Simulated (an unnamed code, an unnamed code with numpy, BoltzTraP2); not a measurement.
# Band extrema and thermoelectric coefficients of LuAlP2 (invented, CuAu-ordered zincblende type), part 3 of 3

How do electrons and holes move in LuAlP2 (invented, CuAu-ordered zincblende type)? Find the band edges, their curvature and the transport coefficients against doping.

unnamed code; DFT PBEsol, scalar-relativistic, plane waves, PAW.

So far, gap on the ground-state mesh (eV): step 2 (a first look on a coarse mesh) 1.06; step 3 (relaxing cell and atoms, k-mesh 6×6×4) 0.899; step 4 (relaxing cell and atoms, k-mesh 8×8×6, smearing width 0.02 eV) 0.836; step 7 (k-mesh 8×8×6, smearing width 0.01 eV, other band count) 0.836.

## Step 8: Transport from the interpolated bands

Boltzmann transport with one relaxation time: doping only moves the chemical potential, and τ drops out of the Seebeck and Hall coefficients.

This step: DFT PBEsol, scalar-relativistic, plane waves, PAW (unnamed code with numpy post-processing).

Numbers from this step:

```
hole density-of-states mass at 300 K     : 2.27 m_e, all valleys
electron density-of-states mass at 300 K : 0.488 m_e, all valleys; rough where light
gap used                                 : 0.8359 eV
```

Rigid bands, constant relaxation time; rows that the mesh does not resolve are left out; y agrees with x. Transport, by row, the first 40 of 48 rows:

```csv
T (K),"doping (cm^-3, + holes)",mu - E_VBM (eV),S x (uV/K),S z (uV/K),sigma/tau x (1/(Ω m s)),sigma/tau z (1/(Ω m s)),kappa_e/tau x (W/(m K s)),kappa_e/tau z (W/(m K s)),S² sigma/tau x (W/(m K² s)),S² sigma/tau z (W/(m K² s)),"R_H, B along z (cm³/C)",Lorenz number (1e-8 V²/K²),conductivity mass (m_e),minority/majority carriers,mean S with tau ~ 1/DOS (uV/K)
300,-1.00e21,1.349,-36.1,-25.8,4.28e19,5.32e19,3.13e14,3.76e14,5.59e10,3.55e10,-0.00435,2.41,0.609,1.90e-24,-7.4
300,-3.00e20,1.132,-50.9,-30.5,1.16e19,2.42e19,9.01e13,1.74e14,3.01e10,2.26e10,-0.0213,2.49,0.534,2.70e-20,-0.3
300,-1.00e20,0.9851,-73.8,-63.8,3.81e18,1.01e19,2.63e13,6.63e13,2.08e10,4.09e10,-0.063,2.24,0.478,2.40e-17,-41.9
300,-3.00e19,0.8971,-138.1,-130.1,1.13e18,3.28e18,7.22e12,1.97e13,2.16e10,5.55e10,-0.209,2.05,0.457,2.40e-15,-96.4
300,-1.00e19,0.85,-215.4,-208.6,3.79e17,1.13e18,2.30e12,6.41e12,1.76e10,4.91e10,-0.628,1.95,0.448,4.50e-14,-166.6
300,-3.00e18,0.8119,-312,-305.5,1.14e17,3.44e17,6.76e11,1.90e12,1.11e10,3.21e10,-2.1,1.89,0.443,6.60e-13,-259.7
300,-1.00e18,0.7814,-404.4,-398.1,3.82e16,1.15e17,2.24e11,6.29e11,6.25e9,1.82e10,-6.29,1.87,0.441,6.40e-12,-351
300,-1.00e17,0.721,-601.8,-595.5,3.82e15,1.15e16,2.23e10,6.28e10,1.39e9,4.09e9,-62.9,1.87,0.441,6.60e-10,-547.9
300,1.00e17,0.1746,798.6,796.6,1.59e15,3.17e15,9.04e9,1.79e10,1.02e9,2.01e9,127,1.89,1.33,6.70e-10,748.7
300,1.00e18,0.115,600.2,598.2,1.59e16,3.17e16,9.04e10,1.79e11,5.74e9,1.13e10,12.7,1.89,1.33,6.60e-12,550.4
300,3.00e18,0.0864,505.7,503.8,4.78e16,9.50e16,2.72e11,5.38e11,1.22e10,2.41e10,4.24,1.89,1.33,7.30e-13,456
300,1.00e19,0.0546,402.6,400.6,1.59e17,3.16e17,9.09e11,1.80e12,2.58e10,5.08e10,1.27,1.9,1.33,6.40e-14,353.2
300,3.00e19,0.0241,309.7,307.8,4.78e17,9.48e17,2.76e12,5.46e12,4.58e10,8.98e10,0.422,1.92,1.33,6.60e-15,261
300,1.00e20,-0.0142,212,210.4,1.59e18,3.14e18,9.52e12,1.88e13,7.13e10,1.39e11,0.125,2,1.34,4.50e-16,165.3
300,3.00e20,-0.0619,134.4,133.2,4.70e18,9.23e18,3.05e13,6.01e13,8.50e10,1.64e11,0.0405,2.17,1.36,2.40e-17,90.7
300,1.00e21,-0.1477,77.2,79.2,1.52e19,2.94e19,1.08e14,2.16e14,9.03e10,1.85e11,0.0108,2.41,1.41,2.60e-19,29.8
600,-1.00e21,1.337,-70.2,-47.1,4.25e19,5.20e19,6.24e14,7.73e14,2.09e11,1.15e11,-0.00453,2.46,0.617,1.60e-12,-11.9
600,-3.00e20,1.116,-101.2,-66.8,1.19e19,2.30e19,1.88e14,3.18e14,1.22e11,1.03e11,-0.0201,2.47,0.542,3.80e-10,-21.1
600,-1.00e20,0.9682,-142.5,-118.2,3.84e18,9.42e18,5.64e13,1.13e14,7.79e10,1.32e11,-0.0626,2.2,0.494,2.00e-8,-79.1
600,-3.00e19,0.8641,-223.3,-203.5,1.14e18,3.05e18,1.54e13,3.33e13,5.70e10,1.26e11,-0.209,2,0.475,4.90e-7,-161.3
600,-1.00e19,0.7942,-310.5,-292.1,3.81e17,1.04e18,4.97e12,1.10e13,3.67e10,8.88e10,-0.627,1.93,0.469,5.70e-6,-247.2
600,-3.00e18,0.7273,-411.4,-393.5,1.14e17,3.15e17,1.48e12,3.29e12,1.93e10,4.88e10,-2.09,1.92,0.467,6.90e-5,-347.5
600,-1.00e18,0.6692,-504.8,-487.2,3.81e16,1.05e17,5.09e11,1.13e12,9.71e9,2.50e10,-6.27,1.97,0.466,6.40e-4,-441
600,-1.00e17,0.5525,-657.7,-651.8,4.13e15,1.14e16,2.34e11,4.70e11,1.79e9,4.82e9,-55.6,7.98,-,0.057,-630.9
600,1.00e17,0.4047,663.2,587.2,1.82e15,3.77e15,4.34e11,1.11e12,8.02e8,1.30e9,68,44.3,-,0.057,-274.7
600,1.00e18,0.2886,700.9,699.2,1.50e16,2.96e16,2.30e11,4.89e11,7.39e9,1.45e10,11.7,2.65,1.42,6.40e-4,600.3
600,3.00e18,0.2317,609.1,608.4,4.50e16,8.86e16,5.55e11,1.10e12,1.67e10,3.28e10,3.93,2.06,1.42,7.10e-5,536.2
600,1.00e19,0.169,505.9,505.4,1.50e17,2.95e17,1.80e12,3.54e12,3.84e10,7.54e10,1.18,2,1.42,6.40e-6,436.2
600,3.00e19,0.1109,412.1,411.7,4.49e17,8.84e17,5.39e12,1.06e13,7.63e10,1.50e11,0.392,2,1.42,6.90e-7,342.7
600,1.00e20,0.0444,311.4,311.1,1.49e18,2.93e18,1.80e13,3.53e13,1.44e11,2.83e11,0.117,2.01,1.43,5.70e-8,241.6
600,3.00e20,-0.024,224.9,224.9,4.40e18,8.63e18,5.40e13,1.06e14,2.22e11,4.37e11,0.038,2.04,1.46,5.10e-9,154
600,1.00e21,-0.1193,145.3,145.7,1.38e19,2.72e19,1.72e14,3.30e14,2.91e11,5.76e11,0.0107,2.05,1.54,2.40e-10,69.3
900,-1.00e21,1.318,-102.8,-72.4,4.20e19,5.09e19,9.32e14,1.16e15,4.43e11,2.67e11,-0.00466,2.49,0.627,2.40e-8,-17.8
900,-3.00e20,1.09,-148.6,-103.6,1.21e19,2.15e19,2.90e14,4.37e14,2.67e11,2.31e11,-0.0188,2.48,0.555,1.50e-6,-45.8
900,-1.00e20,0.9354,-205.6,-165.1,3.91e18,8.56e18,9.36e13,1.53e14,1.65e11,2.33e11,-0.0602,2.31,0.516,3.40e-5,-113
900,-3.00e19,0.8109,-292.2,-255.6,1.16e18,2.76e18,2.73e13,4.63e13,9.93e10,1.80e11,-0.203,2.2,0.499,5.60e-4,-204.5
900,-1.00e19,0.7165,-378.9,-344.1,3.89e17,9.44e17,1.02e13,1.76e13,5.59e10,1.12e11,-0.606,2.45,0.493,0.0056,-294.4
900,-3.00e18,0.624,-451.8,-422.7,1.26e17,3.06e17,6.98e12,1.26e13,2.56e10,5.46e10,-1.83,5.31,-,0.059,-390.1
900,-1.00e18,0.5606,-421.2,-412.5,6.05e16,1.46e17,1.00e13,1.88e13,1.07e10,2.48e10,-3.33,16.2,-,0.3,-451.3
900,-1.00e17,0.5184,-276.8,-300.4,4.15e16,9.71e16,1.36e13,2.63e13,3.18e9,8.76e9,-3.57,33,-,0.88,-479.2
```

Mean of the diagonal. Table of Seebeck coefficient by p-type doping:

```csv
p-type doping (cm^-3),300 K (μV/K),600 K (μV/K),900 K (μV/K)
1.0e17,798,638,-232
1.0e18,600,700,64.6
3.0e18,505,609,447
1.0e19,402,506,544
3.0e19,309,412,473
1.0e20,212,311,374
3.0e20,134,225,283
1.0e21,77.8,145,192
```

The density of states has structure finer than the step of the table below, so its rows give means over 0.1 eV, whole bins alone (the curve runs from -1.5 to 2.32 eV). Peaks (eV: height): -1.20: 5.89, -0.74: 8.1, -0.34: 7.91, 2.22: 5.75.

Density of states against energy, zero at the valence-band maximum; means over each step:

energy (eV), density of states (states/eV/cell) and a bar:
```
     -1.4       4.10 ###################
     -1.3       5.22 ########################
     -1.2       5.38 #########################
     -1.1       3.83 ##################
     -1.0       3.01 ##############
     -0.9       2.96 ##############
     -0.8       3.59 #################
     -0.7       3.74 #################
     -0.6       2.05 #########
     -0.5       4.75 ######################
     -0.4       6.51 ##############################
     -0.3       4.32 ####################
     -0.2       1.52 #######
     -0.1       0.74 ###
      0.0       0.17 #
      0.1       0.00 
      0.2       0.00 
      0.3       0.00 
      0.4       0.00 
      0.5       0.00 
      0.6       0.00 
      0.7       0.00 
      0.8       0.00 
      0.9       0.06 
      1.0       0.10 
      1.1       0.15 #
      1.2       0.26 #
      1.3       0.38 ##
      1.4       0.55 ###
      1.5       0.72 ###
      1.6       1.00 #####
      1.7       1.45 #######
      1.8       1.98 #########
      1.9       2.59 ############
      2.0       3.39 ################
      2.1       3.85 ##################
      2.2       5.05 #######################
```

The hot, lightly doped rows show conduction by both carriers. Its onset is set by the gap, which a semilocal level does not get right.

Settings: bands on 14×14×10 points, 1391 star functions (5 a point), sums on 81×81×55; no shift of the gap.

The thermal density-of-states mass of electrons, 0.49 mₑ, agrees with 0.49 mₑ from the curvature and the valley count.

## Step 9: The same bands in BoltzTraP2

BoltzTraP2 reads the same dense bands, as an independent check.

This step: DFT PBEsol, scalar-relativistic, plane waves, PAW; rigid bands, constant relaxation time (BoltzTraP2 26.3.1).

Command:

```sh
> btp2 -vv -n 2 interpolate -m 5 -e -0.1 -E 0.1 boltztrap.boltztrap
> btp2 -vv -n 2 integrate interpolation.bt2 200:900:200
```

Numbers of over 12 decimals in the logs are rounded to 6 here.

The program printed:

```text
[... loader messages cut ...]
INFO    │ successfully loaded a VASP calculation
INFO    │ Fermi energy: 0.260768
INFO    │ Number of independent second-order linear response tensors: 2
INFO    │ Nvalence (before BANDANA) = 38.0
INFO    │ BANDANA output
INFO    │ 14 0.115359 0.193155 True
INFO    │ 15 0.142224 0.206931 True
INFO    │ 16 0.168371 0.213603 True
INFO    │ 17 0.184383 0.245408 True
INFO    │ 18 0.185074 0.245408 True
INFO    │ 19 0.276125 0.344527 True
INFO    │ 20 0.292412 0.364922 True
INFO    │ 21 0.312976 0.395863 True
INFO    │ Nvalence (after BANDANA chops off low and high lying bands) = 10.0
INFO    │ there are 216 irreducible k points in the input
INFO    │ 1080 irreducible k points have been requested
INFO    │ 16 unique rotations
INFO    │ 17280 total k points in the sphere
INFO    │ 1309 irreducible k points have been generated
INFO    │ the interpolation took 0.153 s
INFO    │ about to save the results to <dir>
INFO    │ saving the results took 0.0611 s
INFO    │ successfully loaded a BT2 calculation
INFO    │ Fermi energy: 0.260768
INFO    │ sucessfully loaded interpolation.bt2
INFO    │ rebuilding the bands took 0.291 s
INFO    │ computing the DOS took 0.126 s
INFO    │ smoothing the DOS took 0.000705 s
INFO    │ Temperatures: [200. 400. 600. 800.]
INFO    │ Fermi level from DFT: 0.260768
INFO    │ Refined Fermi level: 0.260859
INFO    │ Intrinsic chemical potential for each T: [0.26085877 0.26085877 0.26085877 0.26085877]
INFO    │ Chemical potentials: [0.13874648 0.13906284 0.13937919 0.13969554 0.1400119  0.14032825
INFO    │  ...
INFO    │ computing the FD moments took 0.278 s
INFO    │ trace output file: interpolation.trace
INFO    │ conductivity/seebeck output file: interpolation.condtens
INFO    │ Hall coefficient output file: interpolation.halltens
INFO    │ JSON output file: interpolation.btj
```

Run time: 4.2 s. Hardware: 2 threads of Intel Xeon Platinum 8488C (Sapphire Rapids), shared host; peak memory 0.59 GiB; 4.6 s of CPU time.

Resolved: 1.6 or more steps of the interpolation mesh to the thermal or Fermi wavevector, and some 400 points in the thermal shell; interpolated between the rows of .condtens and .halltens to the stated doping; y agrees with x. Transport, by row, the first 40 of 48 rows:

```csv
T (K),"doping (cm^-3, + holes)",mu - E_VBM (eV),S x (uV/K),S z (uV/K),sigma/tau x (1/(Ω m s)),sigma/tau z (1/(Ω m s)),kappa_e/tau x (W/(m K s)),kappa_e/tau z (W/(m K s)),"R_H xyz, B along z (cm³/C)",resolved by the mesh
200,-1.00e21,1.349,-7.5,-15.6,4.17e19,3.14e19,2.05e14,2.75e14,-0.00502,no
200,-3.00e20,1.135,-49.5,19.8,1.13e19,2.74e19,5.72e13,1.05e14,-0.0218,no
200,-1.00e20,0.9866,-45.3,-12.7,3.79e18,1.13e19,1.80e13,3.99e13,-0.0631,no
200,-3.00e19,0.9023,-100.4,-89.9,1.11e18,2.82e18,4.82e12,1.75e13,-0.213,no
200,-1.00e19,0.8607,-165.3,-138.1,3.63e17,1.30e18,1.58e12,4.26e12,-0.658,no
200,-1.00e18,0.8104,-341.1,-356.6,3.92e16,1.26e17,1.54e11,2.88e11,-6.23,no
200,1.00e18,0.0666,550.8,543.4,1.53e16,3.12e16,5.69e10,1.18e11,13.1,yes
200,1.00e19,0.0257,353.2,346.7,1.54e17,3.12e17,5.80e11,1.19e12,1.31,yes
200,3.00e19,0.004,260.8,255.6,4.66e17,9.37e17,1.79e12,3.64e12,0.436,yes
200,1.00e20,-0.0259,166.9,163.7,1.58e18,3.12e18,6.36e12,1.27e13,0.129,no
200,3.00e20,-0.0683,93,95.3,4.81e18,9.26e18,2.08e13,4.13e13,0.0415,no
200,1.00e21,-0.1525,50.5,52.8,1.55e19,2.98e19,7.35e13,1.46e14,0.0109,yes
400,-1.00e21,1.345,-44.6,-31.1,4.22e19,4.61e19,4.27e14,6.06e14,-0.00453,yes
400,-3.00e20,1.128,-69.6,-30.2,1.17e19,2.45e19,1.22e14,2.21e14,-0.0209,no
400,-1.00e20,0.9811,-97.1,-74.9,3.82e18,9.83e18,3.51e13,8.49e13,-0.0629,no
400,-3.00e19,0.8882,-171.1,-159.8,1.12e18,3.16e18,9.51e12,2.50e13,-0.212,no
400,-1.00e19,0.8336,-253.3,-236.6,3.72e17,1.11e18,3.07e12,8.49e12,-0.64,no
400,-1.00e18,0.7465,-444.4,-429.8,3.75e16,1.14e17,3.03e11,8.10e11,-6.39,no
400,1.00e18,0.1691,642,640,1.56e16,3.08e16,1.22e11,2.46e11,12.4,yes
400,1.00e19,0.0889,444.1,442.3,1.56e17,3.08e17,1.23e12,2.47e12,1.24,yes
400,3.00e19,0.0492,350.6,349.1,4.69e17,9.23e17,3.72e12,7.46e12,0.412,yes
400,1.00e20,0.0016,251.1,250.3,1.56e18,3.07e18,1.27e13,2.54e13,0.122,yes
400,3.00e20,-0.0527,168.5,168.9,4.66e18,9.10e18,4.00e13,7.92e13,0.0396,yes
400,1.00e21,-0.1408,101.5,103.9,1.49e19,2.92e19,1.37e14,2.72e14,0.0107,yes
600,-1.00e21,1.337,-69.5,-46.2,4.24e19,5.07e19,6.27e14,8.15e14,-0.00456,yes
600,-3.00e20,1.116,-101.6,-65.3,1.19e19,2.31e19,1.89e14,3.18e14,-0.02,yes
600,-1.00e20,0.9683,-142.3,-117.2,3.85e18,9.33e18,5.63e13,1.15e14,-0.0625,no
600,-3.00e19,0.8639,-223.9,-202.5,1.14e18,3.03e18,1.53e13,3.35e13,-0.21,yes
600,-1.00e19,0.7938,-311.1,-289.6,3.78e17,1.04e18,4.95e12,1.12e13,-0.633,yes
600,-1.00e18,0.6686,-505.2,-484.1,3.78e16,1.06e17,5.05e11,1.15e12,-6.33,yes
600,1.00e18,0.2886,701.3,699.7,1.50e16,2.95e16,2.28e11,4.87e11,11.7,yes
600,1.00e19,0.169,506.3,506,1.50e17,2.94e17,1.79e12,3.53e12,1.18,yes
600,3.00e19,0.1109,412.4,412.2,4.48e17,8.81e17,5.37e12,1.06e13,0.392,yes
600,1.00e20,0.0444,311.5,311.6,1.49e18,2.92e18,1.80e13,3.52e13,0.117,yes
600,3.00e20,-0.0241,224.8,225.3,4.40e18,8.64e18,5.40e13,1.05e14,0.0381,yes
600,1.00e21,-0.1194,145.1,145.5,1.38e19,2.72e19,1.72e14,3.29e14,0.0107,yes
800,-1.00e21,1.325,-91.9,-63.2,4.22e19,5.11e19,8.32e14,1.04e15,-0.00464,yes
800,-3.00e20,1.1,-133.4,-91.8,1.20e19,2.21e19,2.57e14,3.98e14,-0.0192,yes
800,-1.00e20,0.9482,-185.4,-150.2,3.89e18,8.80e18,8.09e13,1.41e14,-0.0611,no
800,-3.00e19,0.8306,-270.7,-238.8,1.15e18,2.85e18,2.28e13,4.21e13,-0.207,yes
```

Where its mesh resolves the carriers it lies within 1 µV/K of the own sums, in the mean over directions.

## Step 10: Transport again, with the gap or the interpolation changed

Another number of star functions tests whether the interpolation has settled.

This step: DFT PBEsol, scalar-relativistic, plane waves, PAW (unnamed code with numpy post-processing).

Numbers from this step:

| Property | Result |
| --- | --- |
| electron density-of-states mass at 300 K | 0.485 m_e, all valleys; rough where light |

Mean of the diagonal. Table of Seebeck coefficient by n-type doping:

```csv
n-type doping (cm^-3),300 K (μV/K),600 K (μV/K),900 K (μV/K)
1.0e17,-600,-656,-285
1.0e18,-403,-499,-418
3.0e18,-310,-406,-442
1.0e19,-214,-304,-367
3.0e19,-136,-217,-280
1.0e20,-70.5,-134,-192
3.0e20,-44.4,-89.7,-134
1.0e21,-32,-62.5,-92.7
```

Mean of the diagonal. The Seebeck coefficient by p-type doping:

```csv
p-type doping (cm^-3),300 K (μV/K),600 K (μV/K),900 K (μV/K)
1.0e17,798,638,-232
1.0e18,599,700,64.5
3.0e18,505,609,447
1.0e19,402,506,544
3.0e19,309,412,473
1.0e20,211,311,374
3.0e20,134,225,283
1.0e21,77.8,145,192
```

The hot, lightly doped rows show conduction by both carriers. Its onset is set by the gap, which a semilocal level does not get right.

Settings: bands on 14×14×10 points, 3168 star functions (12 a point), sums on 112×112×72; no shift of the gap.

For p-type 1e18 cm⁻³ at 900 K the Seebeck coefficient goes from 65 to 64 µV/K.

## Step 11: Summary of results

```
gap                                                      : 0.836 eV, indirect
valence-band maximum                                     : Z
conduction-band minimum                                  : M
electron masses (mₑ)                                     : 0.227, 0.727, 0.727
hole masses along [100], from the top branch down (mₑ)   : 3.84, 0.42
hole masses along [001], from the top branch down (mₑ)   : 0.845, 0.845
Seebeck coefficient at 300 K, n-type 1e19 cm⁻³ (x, y, z) : -215, -215, -209 µV/K
Seebeck coefficient at 300 K, p-type 1e19 cm⁻³ (x, y, z) : 403, 403, 401 µV/K
```

**Reading.** LuAlP2 (invented, CuAu-ordered zincblende type) has an indirect gap of 0.84 eV at this level, from Z to M, with conductivity masses of 0.42 mₑ (from the curvature) for electrons and 1.3 mₑ (thermal average) for holes. The conduction valley is strongly anisotropic: its heaviest mass is 3.2 times its lightest. The valence top is 2-fold degenerate, so holes have several branches whose masses depend on direction. At 1e20 cm⁻³ and 300 K the power factor over τ is larger for holes, by a factor of 3.4; equal relaxation times are assumed, which favours heavy bands. At low doping and high temperature, carriers excited across this gap cut the Seebeck coefficient and raise the Lorenz number. BoltzTraP2 and the finer own interpolation differ by 0 µV/K in the median over 11 shared points, 1 at most. Between 1e17 and 1e18 cm⁻³ the Seebeck coefficient of holes falls by 198 µV/K, the (k/e) ln 10 = 198 µV/K a decade of a non-degenerate gas. The Lorenz number goes from 1.89 there (1.86 for one parabolic band at constant τ) to 2.41 at 1e21 cm⁻³, near the degenerate limit of 2.44, in 1e-8 V²/K². Semilocal functionals usually give gaps that are too small, and light masses that are too light along with them. Spin–orbit coupling is left out, which can shift and split bands of the heavier elements. The structure was built on a prototype and is not known to exist; its stability against other structures was not tested.

[Launcher and loader lines and one remark on files are left out of these logs.]

[Logs are printed without paths, hosts, clocks, repeated set-up lines and the standing remarks that a program may print on its own settings, such as how far it seeks lower states.]

[Hosts, paths, dates, database ids (printed as entryN), source tags and the programs' standing remarks are cut or masked in the printed files.]
